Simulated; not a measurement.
# In2O (hypothetical, Fm-3m): thermal expansion from first principles

Aim: the lattice, expansion, heat capacity and bulk modulus of In2O (hypothetical) as it warms. The crystal structure is hypothetical: it was made by swapping elements on a known structure type.

Main program and level: unnamed code; DFT PBEsol, scalar-relativistic, plane waves, PAW.

## (1) Set-up

It takes space group Fm-3m (No. 225, cubic). Conventional cell: a = 5.617 Å, b = 5.617 Å, c = 5.617 Å, α = 90.00°, β = 90.00°, γ = 90.00°. Nearest to In lie 4 O at 2.43 Å. Nearest to O lie 8 In at 2.43 Å. Farther neighbours and most contacts between anions are not listed.

## (2) Probe on a coarse mesh

Before spending time, one coarse run tells the gap and the pressure of the starting cell.

The input, input.yaml:

```yaml
crystal:
  lattice:
    - [0.0, 2.80827, 2.80827]
    - [2.80827, 0.0, 2.80827]
    - [2.80827, 2.80827, 0.0]
  atoms:
    - { symbol: In, position: [0.25, 0.25, 0.25] }
    - { symbol: In, position: [0.75, 0.75, 0.75] }
    - { symbol: O, position: [0.0, 0.0, 0.0] }
kpoints:
  mp_grid: { grid: [6, 6, 6] }
hamiltonian:
  xc: pbesol
scf:
  occupations: { method: gaussian, width: 0.1 }
output:
  forces: true
  stress: true
  eigenvalues: true
```

Started as:

```bash
> dft run input.yaml --threads 4 --pin off --max-ram 8192MiB --backend cpu --events-out ev --progress --plain --runs-dir out
```

Numbers of over 12 decimals in the logs are rounded to 6 here.

The log of the run:

```text
Engine: dft, x86_64-unknown-linux-gnu
Pseudopotentials: kind: paw
Pseudopotential: In, paw, valence charge 13, recommended cutoff 420 eV (normal), In.paw
Pseudopotential: O, paw, valence charge 6, recommended cutoff 420 eV (normal), O.paw
Functional definition: PBEsol
  exchange = pbesol_x
  correlation = pbesol_c
Crystal: 3 atoms, lattice volume = 44.294 Å³
Basis set: ecut = 420 eV, 893 PW (Γ), exchange–correlation on 54×54×54 points (8 copies of the dense FFT grid, shifted against one another)
Bands: 20, of which v1, the nominal top of the filled ones, is band 16 counted from 1 (15 counted from 0)
Symmetry: 48 space group operations
Space group: Fm-3m (ITA 225), of the structure as read, at distance tolerance 3.5e-5 Å
k-points: 16 of 216
Non-local potential: In, projectors of the file, l = 0: 2, l = 1: 2, l = 2: 2, l = 3: 2
Non-local potential: O, projectors of the file, l = 0: 2, l = 1: 2, l = 2: 1
PAW form: soft (Blöchl's): semilocal exchange-correlation on the pseudo side does not see the compensation charge
PAW frozen core: In, regenerated for the run's functional, and the local potential with it (the file was generated under x = pbe(κ = 0.804, μ = 0.219515), c = pbe(β = 0.066725))
PAW frozen core: O, regenerated for the run's functional, and the local potential with it (the file was generated under x = pbe(κ = 0.804, μ = 0.219515), c = pbe(β = 0.066725))
PAW one-centre angular grid: In, 590 points (default); XC on 64 Gauss nodes
PAW one-centre angular grid: O, 110 points (default); XC on 64 Gauss nodes
Initial density: superposition of atomic densities (neutral atoms: chi_scale 0, normalization atom), corrected by the library's trained network
Initial wavefunctions: pseudopotential atomic-orbital guess
Functional: x = pbesol(κ = 0.804, μ = 0.123457), c = pbesol(β = 0.046)
SCF iter   1: F=—  HF=-11608.112141 eV  |F-HF|=—  |Δ(HF+E_count)|=         —  Δρ=8.27e-3  dr2=2.41e-2  ethr=1.77e-3  ⟨swp⟩=5.4  Hψ=1503  notcnv=0
preconditioner: auto → none  [insulator: Δε(μ)=0.139 eV  Ē_g=15.838 eV  σ=0.100 eV  W_gap=0.65  n_scr=14 (ndim 8)  ℏωp=31.6 eV  f_vac=0.000  D(μ)=1.07/eV (n_scr^D=8)  ε∞_Penn≈5.0]
SCF iter   2: F=—  HF=-11608.105660 eV  |F-HF|=—  |Δ(HF+E_count)|=   6.48e-3  Δρ=1.96e-3  dr2=1.87e-3  ethr=7.53e-5  ⟨swp⟩=2.6  Hψ=674  notcnv=0
SCF iter   3: F=—  HF=-11608.105472 eV  |F-HF|=—  |Δ(HF+E_count)|=   1.88e-4  Δρ=5.98e-4  dr2=9.47e-5  ethr=5.86e-6  ⟨swp⟩=1.8  Hψ=348  notcnv=0
SCF iter   4: F=—  HF=-11608.105500 eV  |F-HF|=—  |Δ(HF+E_count)|=   2.77e-5  Δρ=1.32e-4  dr2=3.90e-6  ethr=2.96e-7  ⟨swp⟩=1.7  Hψ=348  notcnv=0
iter 5 did not close the SCF: its close was put off for the readings that it lacked (scf_convergence_deferred on its scf_iter line)
SCF iter   5: F=-11608.105501 eV  HF=-11608.105501 eV  |F-HF|=4.83e-8  |Δ(HF+E_count)|=   1.36e-6  Δρ=1.19e-5  dr2=6.77e-8  ethr=1.22e-8  ⟨swp⟩=2.0  Hψ=352  notcnv=0
SCF iter   6: F=-11608.105501 eV  HF=-11608.105501 eV  |F-HF|=3.64e-11  |Δ(HF+E_count)|=   3.01e-9  Δρ=1.07e-6  dr2=1.32e-10  ethr=2.11e-10  ⟨swp⟩=3.2  Hψ=1153  notcnv=0
SCF 1 converged in 6 iterations: F = -11608.105501 eV  dr2 = 1.32e-10
  greatest PAW one-centre occupation: 0.983 electrons in one spin orbital (limit 2), on the In atom at site 1 (counted from 0), in its partial waves of l = 2
SCF converged after 6 iterations
Free energy (F): -11608.105501 eV
Harris-Foulkes:  -11608.105501 eV  (|F-HF|=3.64e-11)
Internal energy: -11608.100857 eV  (E = F + TS)
E sigma→0 (E₀):  -11608.103179 eV
Entropy (-TS):   -0.004644 eV (-1.548 meV/atom)
Fermi energy:    14.733113 eV
--- Per-component energies (eV) ---
  E_band       = 82.369971
  E_kinetic    = 670.302362
  E_local      = -2064.282116  (includes V_loc(G=0)·N_el)
  E_nonlocal   = 785.336919
  E_hartree    = 812.414838
  E_xc         = -506.965436
  E_vxc        = -302.194762  (∫ρ·V_xc dr)
  E_paw        = -8314.403581  (= ΣΔE_a)
  E_vpaw       = -631.624537  (= ΣTr[D̂ρ^β])
  E_aug_tail   = 0.002376  (compensation charges beyond the density's cutoff)
  E_ewald      = -2991.013312
  E_core_change = 0.507093  (= ΣΔE_core)
  E_smearing   = -0.004644  (= −TS)
  E_closure    = 0.000000  (closes the sum)
  Σ components = -11608.105501   (vs F -11608.105501, Δ=0.00e0)
--- Forces (eV/Å), atoms counted from 1 ---
  atom   1  In     0.00000000    -0.00000000     0.00000000
  atom   2  In     0.00000000    -0.00000000     0.00000000
  atom   3  O     -0.00000000     0.00000000     0.00000000
  max |Σ_I F_I| component: 4.63e-17 eV/Å
--- Stress (GPa, compression-positive) ---
       36.972226       0.000000       0.000000
        0.000000      36.972226       0.000000
        0.000000      -0.000000      36.972226
  P = ⅓ Tr σ = 36.9722 GPa (369.722 kbar)
--- Band table (eV; the first three rows and the last of 16) ---
  k-point 0: bands = [... 12 lower, 10.5192, 10.5192, 10.5192, 16.3658, 16.3658, 16.3658, 19.8746, 22.4025]
  k-point 1: bands = [... 12 lower, 10.3555, 10.3555, 10.3975, 14.9413, 16.7910, 16.7910, 20.6979, 21.6418]
  k-point 2: bands = [... 12 lower, 9.8425, 10.0859, 10.0859, 14.3053, 17.4133, 17.4133, 19.8413, 21.1616]
  k-point 15: bands = [... 12 lower, 7.7405, 8.1609, 13.1077, 14.1217, 14.7709, 15.7898, 19.0219, 22.8783]
```

Wall time 1.4 s (4 threads of Intel Xeon Platinum 8488C (Sapphire Rapids), shared host); peak memory 0.36 GiB; 1.9 s of CPU time.

This step gave:

- pressure: 36.97 GPa
- volume per atom: 14.76 Å³
- gap on the k-mesh: 0 eV

The start is under 37 GPa at this level and looks like a metal on this mesh.

## (3) A loose first relaxation

The start is far from rest, so a relaxation with loose thresholds first brings it near the minimum.

Changes to input.yaml since step 2:

```diff
@@ -19 +19,6 @@
   eigenvalues: true
+relax:
+  adjacent_minimum: "off"
+  f_tol: 0.05
+  max_steps: 80
+  cell: { stress_tol: 0.5 }
```

The log of the run:

```text
[...]
Crystal: 3 atoms, lattice volume = 44.294 Å³
Basis set: ecut = 420 eV, 893 PW (Γ), exchange–correlation on 54×54×54 points (8 copies of the dense FFT grid, shifted against one another)
Bands: 20, of which v1, the nominal top of the filled ones, is band 16 counted from 1 (15 counted from 0)
Symmetry: 48 space group operations
[...]
k-points: 16 of 216
[...]
SCF iter   1: F=—  HF=-11608.112141 eV  |F-HF|=—  |Δ(HF+E_count)|=         —  Δρ=8.27e-3  dr2=2.41e-2  ethr=1.77e-3  ⟨swp⟩=5.4  Hψ=1503  notcnv=0
[...]
SCF iter   6: F=-11608.105501 eV  HF=-11608.105501 eV  |F-HF|=5.28e-11  |Δ(HF+E_count)|=   3.11e-9  Δρ=1.05e-6  dr2=1.26e-10  ethr=2.14e-10  ⟨swp⟩=3.2  Hψ=1149  notcnv=0
SCF 1 converged in 6 iterations: F = -11608.105501 eV  dr2 = 1.26e-10
[...]
relax step   1: F+E_penalty+E_count = -11608.10550119 eV  Δ(F+E_penalty+E_count) = +0.000e0 eV  max|allowed force component| = 5.243e-17 eV/Å  Δτ_max = 0.0000 Å  P = +36.972 GPa  Ω = 44.294 Å³  (6 SCF iters, dr2 threshold 1.00e-7 eV, accepted)
Crystal: 3 atoms, lattice volume = 51.093 Å³
Basis set: ecut = 420 eV, 965 PW (Γ), exchange–correlation on 54×54×54 points (8 copies of the dense FFT grid, shifted against one another)
[...]
iter 1 solved again at ethr=1.07e-4 eV; its pass at ethr=3.10e-3 eV (dr2=3.43e-2 eV) is discarded
[...]
SCF iter   6: F=-11609.127445 eV  HF=-11609.127445 eV  |F-HF|=3.45e-8  |Δ(HF+E_count)|=   2.66e-6  Δρ=2.04e-5  dr2=1.66e-7  ethr=9.37e-10  ⟨swp⟩=3.4  Hψ=1405  notcnv=0
SCF 2 converged in 6 iterations: F = -11609.127445 eV  dr2 = 1.66e-7
[...]
relax step   2: F+E_penalty+E_count = -11609.12744502 eV  Δ(F+E_penalty+E_count) = -1.022e0 eV  max|allowed force component| = 4.626e-17 eV/Å  Δτ_max = 0.0000 Å  P = +14.433 GPa  Ω = 51.093 Å³  energy of the carried Pulay correction = -1.258e-2 eV  (6 SCF iters, dr2 threshold 3.00e-7 eV, accepted)
Crystal: 3 atoms, lattice volume = 56.644 Å³
Basis set: ecut = 420 eV, 1067 PW (Γ), exchange–correlation on 54×54×54 points (8 copies of the dense FFT grid, shifted against one another)
[...]
SCF iter   6: F=-11609.422147 eV  HF=-11609.422147 eV  |F-HF|=8.00e-11  |Δ(HF+E_count)|=   8.85e-9  Δρ=5.48e-7  dr2=1.55e-10  ethr=1.07e-10  ⟨swp⟩=1.8  Hψ=967  notcnv=0
SCF 3 converged in 6 iterations: F = -11609.422147 eV  dr2 = 1.55e-10
relax step   3: F+E_penalty+E_count = -11609.42214706 eV  Δ(F+E_penalty+E_count) = -2.947e-1 eV  max|allowed force component| = 5.975e-17 eV/Å  Δτ_max = 0.0000 Å  P = +3.723 GPa  Ω = 56.644 Å³  energy of the carried Pulay correction = -2.160e-2 eV  (6 SCF iters, dr2 threshold 3.00e-7 eV, accepted)
[...]
relax step   4: F+E_penalty+E_count = -11609.44659744 eV  Δ(F+E_penalty+E_count) = -2.445e-2 eV  max|allowed force component| = 1.542e-16 eV/Å  Δτ_max = 0.0000 Å  P = +0.365 GPa  Ω = 58.865 Å³  energy of the carried Pulay correction = -2.494e-2 eV  (6 SCF iters, dr2 threshold 3.00e-7 eV, accepted)
[...]
relax step   5: F+E_penalty+E_count = -11609.54690732 eV  Δ(F+E_penalty+E_count) = -1.003e-1 eV  max|allowed force component| = 1.018e-16 eV/Å  Δτ_max = 0.0000 Å  P = +2.543 GPa  Ω = 58.865 Å³  stress off target by 2.54e0 GPa  SCF on the basis re-selected at this cell (its energy is not comparable with the rows above)  (6 SCF iters)
[...]
relax step   6: F+E_penalty+E_count = -11609.56124840 eV  Δ(F+E_penalty+E_count) = -1.434e-2 eV  max|allowed force component| = 1.141e-16 eV/Å  Δτ_max = 0.0000 Å  P = +0.680 GPa  Ω = 60.635 Å³  energy of the carried Pulay correction = -3.163e-3 eV  (4 SCF iters, dr2 threshold 3.00e-7 eV, accepted)
[...]
relax step   7: F+E_penalty+E_count = -11609.56135959 eV  Δ(F+E_penalty+E_count) = -1.112e-4 eV  max|allowed force component| = 8.250e-17 eV/Å  Δτ_max = 0.0000 Å  P = +0.034 GPa  Ω = 61.325 Å³  energy of the carried Pulay correction = -4.571e-3 eV  (4 SCF iters, dr2 threshold 3.00e-7 eV, accepted)
[...]
SCF iter   5: F=-11609.566021 eV  HF=-11609.566021 eV  |F-HF|=1.78e-10  |Δ(HF+E_count)|=   5.93e-9  Δρ=1.20e-6  dr2=4.51e-10  ethr=9.37e-12  ⟨swp⟩=4.9  Hψ=1233  notcnv=0
SCF 8 converged in 5 iterations: F = -11609.566021 eV  dr2 = 4.51e-10
relax step   8: F+E_penalty+E_count = -11609.56602052 eV  Δ(F+E_penalty+E_count) = -4.661e-3 eV  max|allowed force component| = 1.180e-16 eV/Å  Δτ_max = 0.0000 Å  P = +0.059 GPa  Ω = 61.325 Å³  stress off target by 5.90e-2 GPa  SCF on the basis re-selected at this cell (its energy is not comparable with the rows above)  (5 SCF iters)
[...]
SCF converged after 5 iterations
Free energy (F): -11609.566021 eV
[...]
Internal energy: -11609.559744 eV  (E = F + TS)
E sigma→0 (E₀):  -11609.562882 eV
Entropy (-TS):   -0.006277 eV (-2.092 meV/atom)
Fermi energy:    9.041603 eV
[...]
--- Stress (GPa, compression-positive) ---
        0.058958       0.000000       0.000000
        0.000000       0.058958       0.000000
        0.000000       0.000000       0.058958
  P = ⅓ Tr σ = 0.0590 GPa (0.590 kbar)
--- Band table (eV; the first three rows and the last of 16) ---
  k-point 0: bands = [... 12 lower, 6.4082, 6.4082, 6.4082, 10.9793, 10.9793, 10.9793, 11.1848, 15.9588]
  k-point 1: bands = [... 12 lower, 6.2215, 6.3007, 6.3007, 9.0876, 11.2656, 11.2656, 13.2153, 15.2198]
  k-point 2: bands = [... 12 lower, 5.2322, 6.1187, 6.1187, 8.8040, 11.7360, 11.7360, 13.2157, 14.4961]
  k-point 15: bands = [... 12 lower, 4.0900, 4.8985, 8.2230, 8.3122, 8.9681, 10.3181, 12.6773, 15.7314]
--- Relaxed structure (6 steps of the walk, 6 accepted, 2 SCFs on fresh bases) ---
  F+E_penalty+E_count = -11609.56602052 eV   max|allowed force component| = 1.180e-16 eV/Å   (the final SCF, on the basis selected at the relaxed cell)
  cell:  # Å, volume = 61.3247 Å³
    - [0, 3.129934, 3.129934]
    - [3.129934, 0, 3.129934]
    - [3.129934, 3.129934, 0]
  atoms:
    - { symbol: In, position: [0.250000, 0.250000, 0.250000] }
    - { symbol: In, position: [0.75, 0.75, 0.75] }
    - { symbol: O, position: [0, 0, 0] }
```

Wall time 3.9 s (4 threads); peak memory 0.37 GiB; 9.1 s of CPU time.

The steps of the relaxation:

| step | energy less that of the first step (eV) | largest force component (eV/Å) | pressure (GPa) | volume (Å³) |
| --- | --- | --- | --- | --- |
| 1 | 0.0000 | 0.0000 | 36.97 | 44.29 |
| 2 | -1.0219 | 0.0000 | 14.43 | 51.09 |
| 3 | -1.3166 | 0.0000 | 3.72 | 56.64 |
| 4 | -1.3411 | 0.0000 | 0.37 | 58.86 |
| 5* | -1.4414 | 0.0000 | 2.54 | 58.86 |
| 6 | -1.4557 | 0.0000 | 0.68 | 60.63 |
| 7 | -1.4559 | 0.0000 | 0.03 | 61.32 |
| 8* | -1.4605 | 0.0000 | 0.06 | 61.32 |

Relaxation steps marked * repeat the geometry before them on a plane-wave basis chosen anew for their cell, so energy and pressure can jump there.

Forces are held to the 48 operations that the run works with; a distortion that breaks them can't arise in this run.

| conventional cell, symmetrised | before | after | change |
| --- | --- | --- | --- |
| a (Å) | 5.617 | 6.260 | +11.5 % |
| b (Å) | 5.617 | 6.260 | +11.5 % |
| c (Å) | 5.617 | 6.260 | +11.5 % |
| volume (Å³/atom) | 14.76 | 20.44 | +38.4 % |

The relaxed structure:

```xyz
3
Lattice="0.0000 3.1299 3.1299 3.1299 0.0000 3.1299 3.1299 3.1299 0.0000" Properties=species:S:1:pos:R:3 pbc="T T T"
In    1.5650    1.5650    1.5650
In    4.6949    4.6949    4.6949
O     0.0000    0.0000    0.0000
```

Numbers from this step:

```
pressure        : 0.05896 GPa
volume per atom : 20.44 Å³
```

The relaxation ends with a pressure of 0.06 GPa.

(Continued in part 2 of 3.)

[Logs are printed without paths, hosts, clocks, repeated set-up lines and the standing remarks that a program may print on its own settings, such as how far it seeks lower states.]

[Hosts, paths, dates, database ids (printed as entryN), source tags and the programs' standing remarks are cut or masked in the printed files.]

[A step with changed settings may run another functional than the one named; its input shows which.]
